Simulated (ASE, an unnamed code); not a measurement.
# How settings change the result for 1/2<111> screw dislocation dipole in Li (180 atoms), part 2 of 2

One fixed geometry of 1/2<111> screw dislocation dipole in Li (180 atoms) is solved on a ladder of settings.

unnamed code; Kohn-Sham DFT, PBE, PAW (set soft_2), localised support functions (medium).

The cell: 180 Li. The cell is under 6 Å thick along one periodic direction. The host structure and its lattice constant were typed by rule, without a check against the phase diagram.

So far. Step 6 (R2SCAN+rVV10): The refusal is over memory: the job needs 9.22 GiB where 8.00 GiB were allowed.

In doubt: too few empty bands were carried, so the values of those runs are not to be relied on.

**7. Functional r2SCAN**

The meta-GGA r2SCAN uses the kinetic energy density as well as the density and its gradient.

This step: Kohn-Sham DFT, r2SCAN, PAW (set soft_2), localised support functions (medium) (unnamed code).

File input.yaml:

```yaml
crystal:
  lattice:
    - [51.58625, 0.0, 0.0]
    - [0.0, 24.81945, -1.51985]
    - [0.0, 0.0, 3.03975]
  atoms:
    [... the 180 atom lines of step 2 ...]
kpoints:
  mp_grid: { grid: [1, 1, 7] }
hamiltonian:
  xc: r2scan
scf:
  occupations: { method: fermi_dirac, width: 0.1 }
  eigensolver: { kind: { support_functions: { accuracy: medium } } }
  max_iter: 150
output:
  forces: true
  stress: true
```

Started as:

```console
dft run input.yaml --threads 4 --pin off --max-ram 8192MiB --backend cpu --events-out ev --progress --plain --runs-dir out
```

Numbers of over 12 decimals in the logs are rounded to 6 here.

Output:

```text
[...]
Crystal: 180 atoms, lattice volume = 3891.921 Å³
Basis set: ecut = 500 eV, 99227 PW (Γ), exchange–correlation on 1152×576×72 points (27 copies of the dense FFT grid, shifted against one another)
Bands: 324, of which v1, the nominal top of the filled ones, is band 270 counted from 1 (269 counted from 0)
Symmetry: 1 space group operations
k-points: 4 of 7 (time reversal used)
[...]
SCF iter   1: F=—  HF=-36913.224208 eV  |F-HF|=—  |Δ(HF+E_count)|=         —  Δρ=3.67e-3  dr2=9.12e-1  dr2_τ=4.23e-2  ethr=1.00e-1
[...]
SCF iter   8: F=—  HF=-36925.520174 eV  |F-HF|=—  |Δ(HF+E_count)|=   2.66e-4  Δρ=5.00e-7  dr2=2.07e-8  dr2_τ=3.00e-10  ethr=6.92e-11  κ⁻¹=1.4e-7(r=6)
SCF iter   9: F=-36925.520359 eV  HF=-36925.520359 eV  |F-HF|=4.95e-10  |Δ(HF+E_count)|=   1.85e-4  Δρ=2.02e-7  dr2=2.51e-9  dr2_τ=2.63e-11  ethr=3.84e-12
[...]
SCF 1 converged in 9 iterations: F = -36925.522419 eV  dr2 = 2.51e-9
[...]
SCF converged after 9 iterations
[...]
Free energy (F): -36925.522419 eV
[...]
Internal energy: -36923.247793 eV  (E = F + TS)
E sigma→0 (E₀):  -36924.385106 eV
Entropy (-TS):   -2.274626 eV (-12.637 meV/atom)
Fermi energy:    0.867489 eV
[...]
Σ components = -36925.522419   (vs F -36925.522419, Δ=0.00e0)
--- Forces (eV/Å), atoms counted from 1 ---
  atom   1  Li    -0.05753875     0.01951239    -0.00740628
  atom   2  Li     0.05111833    -0.03296138     0.01513479
  atom   3  Li    -0.07084624     0.03066214     0.00245112
  atom   4  Li     0.02733660    -0.04576015     0.01172413
[...]
atom 180  Li     0.01197953     0.05083086     0.00094217
  max |Σ_I F_I| component: 2.69e-2 eV/Å
--- Stress (GPa, compression-positive) ---
       -0.408388      -0.009527       0.018982
       -0.009527      -0.102436       0.171833
        0.018982       0.171833      -0.551743
  P = ⅓ Tr σ = -0.3542 GPa (-3.542 kbar)
--- Band table (eV) ---
[...]
```

Wall time 4.5 min (4 threads of Intel Xeon 6975P-C (Granite Rapids), shared host); peak memory 6.8 GiB.

Forces differ from the reference by 3.8 meV/Å r.m.s.; the pressure by +0.46 GPa. It took 4.5 min and 9 cycles; the reference's time can't be set against it, since the two runs asked for unlike analyses.

The run ends at a pressure of -0.35 GPa, with forces up to 0.16 eV/Å.

**8. Norm-conserving potentials**

Another set of potentials is tried, to see how much of the result hangs on them.

This step: Kohn-Sham DFT, PBE, norm-conserving pseudopotentials, localised support functions (medium) (unnamed code).

Changes to input.yaml since step 7:

```diff
@@ -10,3 +10,4 @@
 hamiltonian:
-  xc: r2scan
+  xc: pbe
+  pseudopotentials: { kind: nc }
 scf:
```

Output:

```text
Warning: scf.eigensolver.kind.support_functions: disabling space-group detection — the functions' gradient is summed over unrotated k-points, so no spatial operation reduces the k-mesh or symmetrises the density; time reversal is kept, so that k and −k are solved as one point where they differ and the mesh holds both, and exact exchange and, on two spinor components, a DFT+U term hold to it where the run has them: [...]
settings of this run that can trade accuracy for cost: scf.eigensolver.kind.support_functions [...]
Engine: dft, x86_64-unknown-linux-gnu
Pseudopotentials: kind: nc
Pseudopotential: Li, nc, valence charge 3, recommended cutoff 1034.032677 eV (normal), Li.nc.paw
[... 5 lines on functional and potentials left out ...]
Error: memory limit exceeded: the `scf loop` phase needs 16.14 GiB against the run's memory maximum of 8.00 GiB; largest carriers: support functions 12.50 GiB, density mixer 1.60 GiB, iteration grids 0.44 GiB, unmodelled-tail allowance 0.36 GiB, xc box scratch 0.35 GiB; [...]
with nothing else changed it takes a maximum of at least 16.15 GiB, with nothing to spare, and 17.76 GiB leaves up to a tenth: --max-ram 17.76GiB where that set the maximum, else more of the term that did, and with no share typed, where 17.76 GiB is over 0.88 of the host's memory or its container's limit, [...]
```

It took 1.1 s on 4 threads; peak memory 0.88 GiB.

The run ended with an error.

The program's message: “Error: memory limit exceeded: the `scf loop` phase needs 16.14 GiB against the run's memory maximum of 8.00 GiB; largest carriers: support functions 12.50 GiB, density mixer 1.60 GiB, iteration grids …”

The refusal is over memory: the job needs 16.14 GiB where 8.00 GiB were allowed.

**9. Norm-conserving potentials**

After the refusal for memory the run is tried again with basis.xc_grid typed, in the hope of saving memory. Against the reference, the potentials change and the exchange-correlation grid changes.

Changes to input.yaml since step 8:

```diff
@@ -19 +19,3 @@
   stress: true
+basis:
+  xc_grid: 1
```

Output:

```text
Warning: scf.eigensolver.kind.support_functions: disabling space-group detection — the functions' gradient is summed over unrotated k-points, so no spatial operation reduces the k-mesh or symmetrises the density; time reversal is kept, so that k and −k are solved as one point where they differ and the mesh holds both, and exact exchange and, on two spinor components, a DFT+U term hold to it where the run has them: [...]
Warning: support functions under the default level of basis.xc_grid: at basis.xc_grid: 1 exchange and correlation are summed on fewer points, where forces can miss the bounds of the functions' level; take no difference of energies between a run at 1 and one at another level, and run at basis.xc_grid: [...]
settings of this run that can trade accuracy for cost: scf.eigensolver.kind.support_functions [...]
Engine: dft, x86_64-unknown-linux-gnu
Pseudopotentials: kind: nc
Pseudopotential: Li, nc, valence charge 3, recommended cutoff 1034.032677 eV (normal), Li.nc.paw
[... 5 lines on functional and potentials left out ...]
Error: memory limit exceeded: the `scf loop` phase needs 16.43 GiB against the run's memory maximum of 8.00 GiB; largest carriers: support functions 12.50 GiB, density mixer 1.60 GiB, iteration grids 1.08 GiB, unmodelled-tail allowance 0.36 GiB, plane-wave basis 0.27 GiB; [...]
with nothing else changed it takes a maximum of at least 16.44 GiB, with nothing to spare, and 18.08 GiB leaves up to a tenth: --max-ram 18.08GiB where that set the maximum, else more of the term that did, and with no share typed, where 18.08 GiB is over 0.88 of the host's memory or its container's limit, [...]
```

Wall time 1.1 s (4 threads); peak memory 0.89 GiB.

The run ended with an error.

The program's message: “Error: memory limit exceeded: the `scf loop` phase needs 16.43 GiB against the run's memory maximum of 8.00 GiB; largest carriers: support functions 12.50 GiB, density mixer 1.60 GiB, iteration grids …”

The refusal is over memory: the job needs 16.43 GiB where 8.00 GiB were allowed.

Runs without a result: support functions high (refused); support functions high (refused); r2SCAN+rVV10 (refused); r2SCAN+rVV10 (refused); norm-conserving potentials (refused); norm-conserving potentials (refused).

**10. The ladder side by side**

Differences are against the support-function reference (Kohn-Sham DFT, PBE, PAW (set soft_2), localised support functions (medium)), whose r.m.s. force component is 0.0267 eV/Å. Times are for 4 threads of Intel Xeon 6975P-C (Granite Rapids), shared host. The reference's time includes grids, which some other runs skip.

```csv
run,"Δ force, r.m.s. (meV/Å)",Δ pressure (GPa),cycles,time,host memory (GiB)
reference,-,-,9,1.9 min,4.0
functional r2SCAN,3.79,0.457,9,4.5 min,6.8
```

**11. The reference in detail**

The comparisons rest on this run, so its electronic structure is set out here.

Length of the force by element:

```csv
element,coordination,atoms,mean length of the force (eV/Å),spread,least,most
Li,all,180,0.0398,0.0234,0.0057,0.152
```

The levels nearest the highest filled one (over half full), pooled over k-points and spins:

```csv
level less the highest filled one (eV),occupation
-0.0465,1.25
-0.0358,1.20
-0.0314,1.17
-0.027,1.15
-0.0142,1.09
0,1.02
0.0089,0.974
0.0123,0.957
0.0125,0.956
0.0314,0.862
0.0489,0.778
0.0544,0.752
```

Electrostatic potential energy in the ab plane at fractional z = 0.142, with atoms of Li within 0.2 Å of it. With pseudopotentials it is smooth inside the atoms' cores, unlike the true potential.

Ten even steps from '0' (-18 eV) to '9' (3 eV), each cell a mean:
```
58999999999998889999753479999999999998899998
99999999865579999999999999999999755689999999
99889999720048999888999998899998400279998888
99999999998999999999999999999999988999999999
37998755789999999999721278998657899999999997
89999888899999999999876789999888999999999998
99999999986789998655899999999999866789998668
99999999876689997412689999999999854689987457
99999877899999999999999999998878899999999999
89997200279998889999988899985000689999999998
99999877899999999999999999998778999999999999
98778999999999997322689987778999999999984225
98778999999999998544799998788999999999985336
99999877899998778999999999998878999986678999
99998634789983126899999999997546899851037999
99888999999999999999999999889999999999899999
83002799998899999888999861015899988899999999
97557899999999999999999986568999999999999999
89999999999985447999988899999999999974468998
89999999999973226899877789999999999863358998
98889999998899999999999998889999988899999999
86226899851268999999999974258998610489999999
98889999988889999999999998899999988899999999
48999999999998778999732268999999999988889998
```
Columns run along a (16.0 Å, from fractional 0.34 to 0.66 of the cell; values clipped at the 3rd and 97th percentile), rows up along b (24.9 Å). Atoms in or near the plane, at fractional coordinates: Li at (0.50, 0.00), Li at (0.64, 0.50), Li at (0.53, 0.30), Li at (0.56, 0.60), Li at (0.36, 0.30), Li at (0.58, 0.90), Li at (0.39, 0.60), Li at (0.42, 0.90).

Valence density in the ab plane at fractional z = 0.142, with atoms of Li within 0.2 Å of it. It is the smooth field of the valence electrons, not physical close to the nuclei.

Ten steps, logarithmic in the rise over the least value, from '0' (0.0 e/Å³) to '9' (4.2 e/Å³), each cell a mean:
```
30000000000000000000047500000000000000000000
00000000025510000000000000000000045200000000
00000000069930000000000000000000389600000000
00000000000000000000000000000000000000000000
40000022000000000000057500000120000000000000
00000000000000000000012100000000000000000000
00000000001100000243000000000000012000000220
00000000001100000475100000000000023100001330
00000011000000000000000000000010000000000000
00000599500000000000000000003897100000000000
00000000000000000000000000000010000000000000
00010000000000000586100000000000000000004883
00000000000000000365000000000000000000003772
00000000000000110000000000000000000002200000
00000033000003751000000000000121000027740000
00000000000000000000000000000000000000000000
04996000000000000000000017982000000000000000
01452000000000000000000003530000000000000000
00000000000003651000000000000000000014520000
00000000000005872000000000000000000015630000
00000000000000000000000000000000000000000000
01441000025410000000000002420000156300000000
00000000000000000000000000000000000000000000
40000000000000000000068710000000000000000000
```
Columns run along a (16.0 Å, from fractional 0.34 to 0.66 of the cell), rows up along b (24.9 Å). Atoms in or near the plane, at fractional coordinates: Li at (0.50, 0.00), Li at (0.64, 0.50), Li at (0.53, 0.30), Li at (0.56, 0.60), Li at (0.36, 0.30), Li at (0.58, 0.90), Li at (0.39, 0.60), Li at (0.42, 0.90).

**12. Structure statistics**

These statistics describe the geometry on which the runs were made.

Density 0.533 g/cm³, 21.62 Å³ an atom.

Pair distribution function in bins of 0.2 Å:

```csv
r (Å),total
2.80,0.05
3.00,6.59
3.20,0.89
3.40,1.89
3.60,2.12
3.80,0.08
4.00,0.02
4.20,0.01
4.40,0.02
4.60,0.04
4.80,0.70
5.00,3.14
5.20,0.30
5.40,0.07
5.60,0.84
5.80,3.67
6.00,2.63
6.20,0.65
6.40,0.05
6.60,0.06
6.80,0.29
7.00,0.43
7.20,0.32
7.40,0.43
7.60,2.52
7.80,2.51
```

A closer look about Li131, which bears the longest force: 12 atoms, nearest first, numbered in the order of the input, with positions taken from that point.

```csv
atom,x,y,z,distance (Å),Fx,Fy,Fz (eV/Å)
Li131,0.00,0.00,0.00,0.00,0.045,-0.144,-0.016
Li154,-1.42,2.44,0.17,2.83,-0.084,0.077,0.007
Li155,1.48,2.46,0.42,2.90,0.042,0.037,0.025
Li135,-1.40,-2.49,1.00,3.03,0.016,-0.061,0.019
Li136,1.46,-2.56,-0.71,3.03,-0.023,0.006,-0.006
Li131,0.00,0.00,-3.04,3.04,0.045,-0.144,-0.016
Li131,0.00,0.00,3.04,3.04,0.045,-0.144,-0.016
Li158,-2.84,-0.04,-1.34,3.14,0.016,0.026,-0.009
Li132,2.90,-0.06,-1.28,3.18,-0.065,0.022,-0.002
Li158,-2.84,-0.04,1.70,3.31,0.016,0.026,-0.009
Li132,2.90,-0.06,1.76,3.39,-0.065,0.022,-0.002
Li135,-1.40,-2.49,-2.04,3.51,0.016,-0.061,0.019
```

**13. Outcome**

| Item | Value |
| --- | --- |
| free energy per atom | -204.6916 eV/atom |
| density | 0.533 g/cm³ |
| pressure | -0.8113 GPa |
| r.m.s. force component | 0.02668 eV/Å |
| wall time of the 2 DFT runs | 6.4 min |

127 levels are partly filled, by over 2 % (on the run's k-points), as in a metal.

**Limits.** The program warns of too few empty bands.

[Logs are printed without paths, hosts, clocks, repeated set-up lines and the standing remarks that a program may print on its own settings, such as how far it seeks lower states.]

[Hosts, paths, dates, database ids (printed as entryN), source tags and the programs' standing remarks are cut or masked in the printed files.]
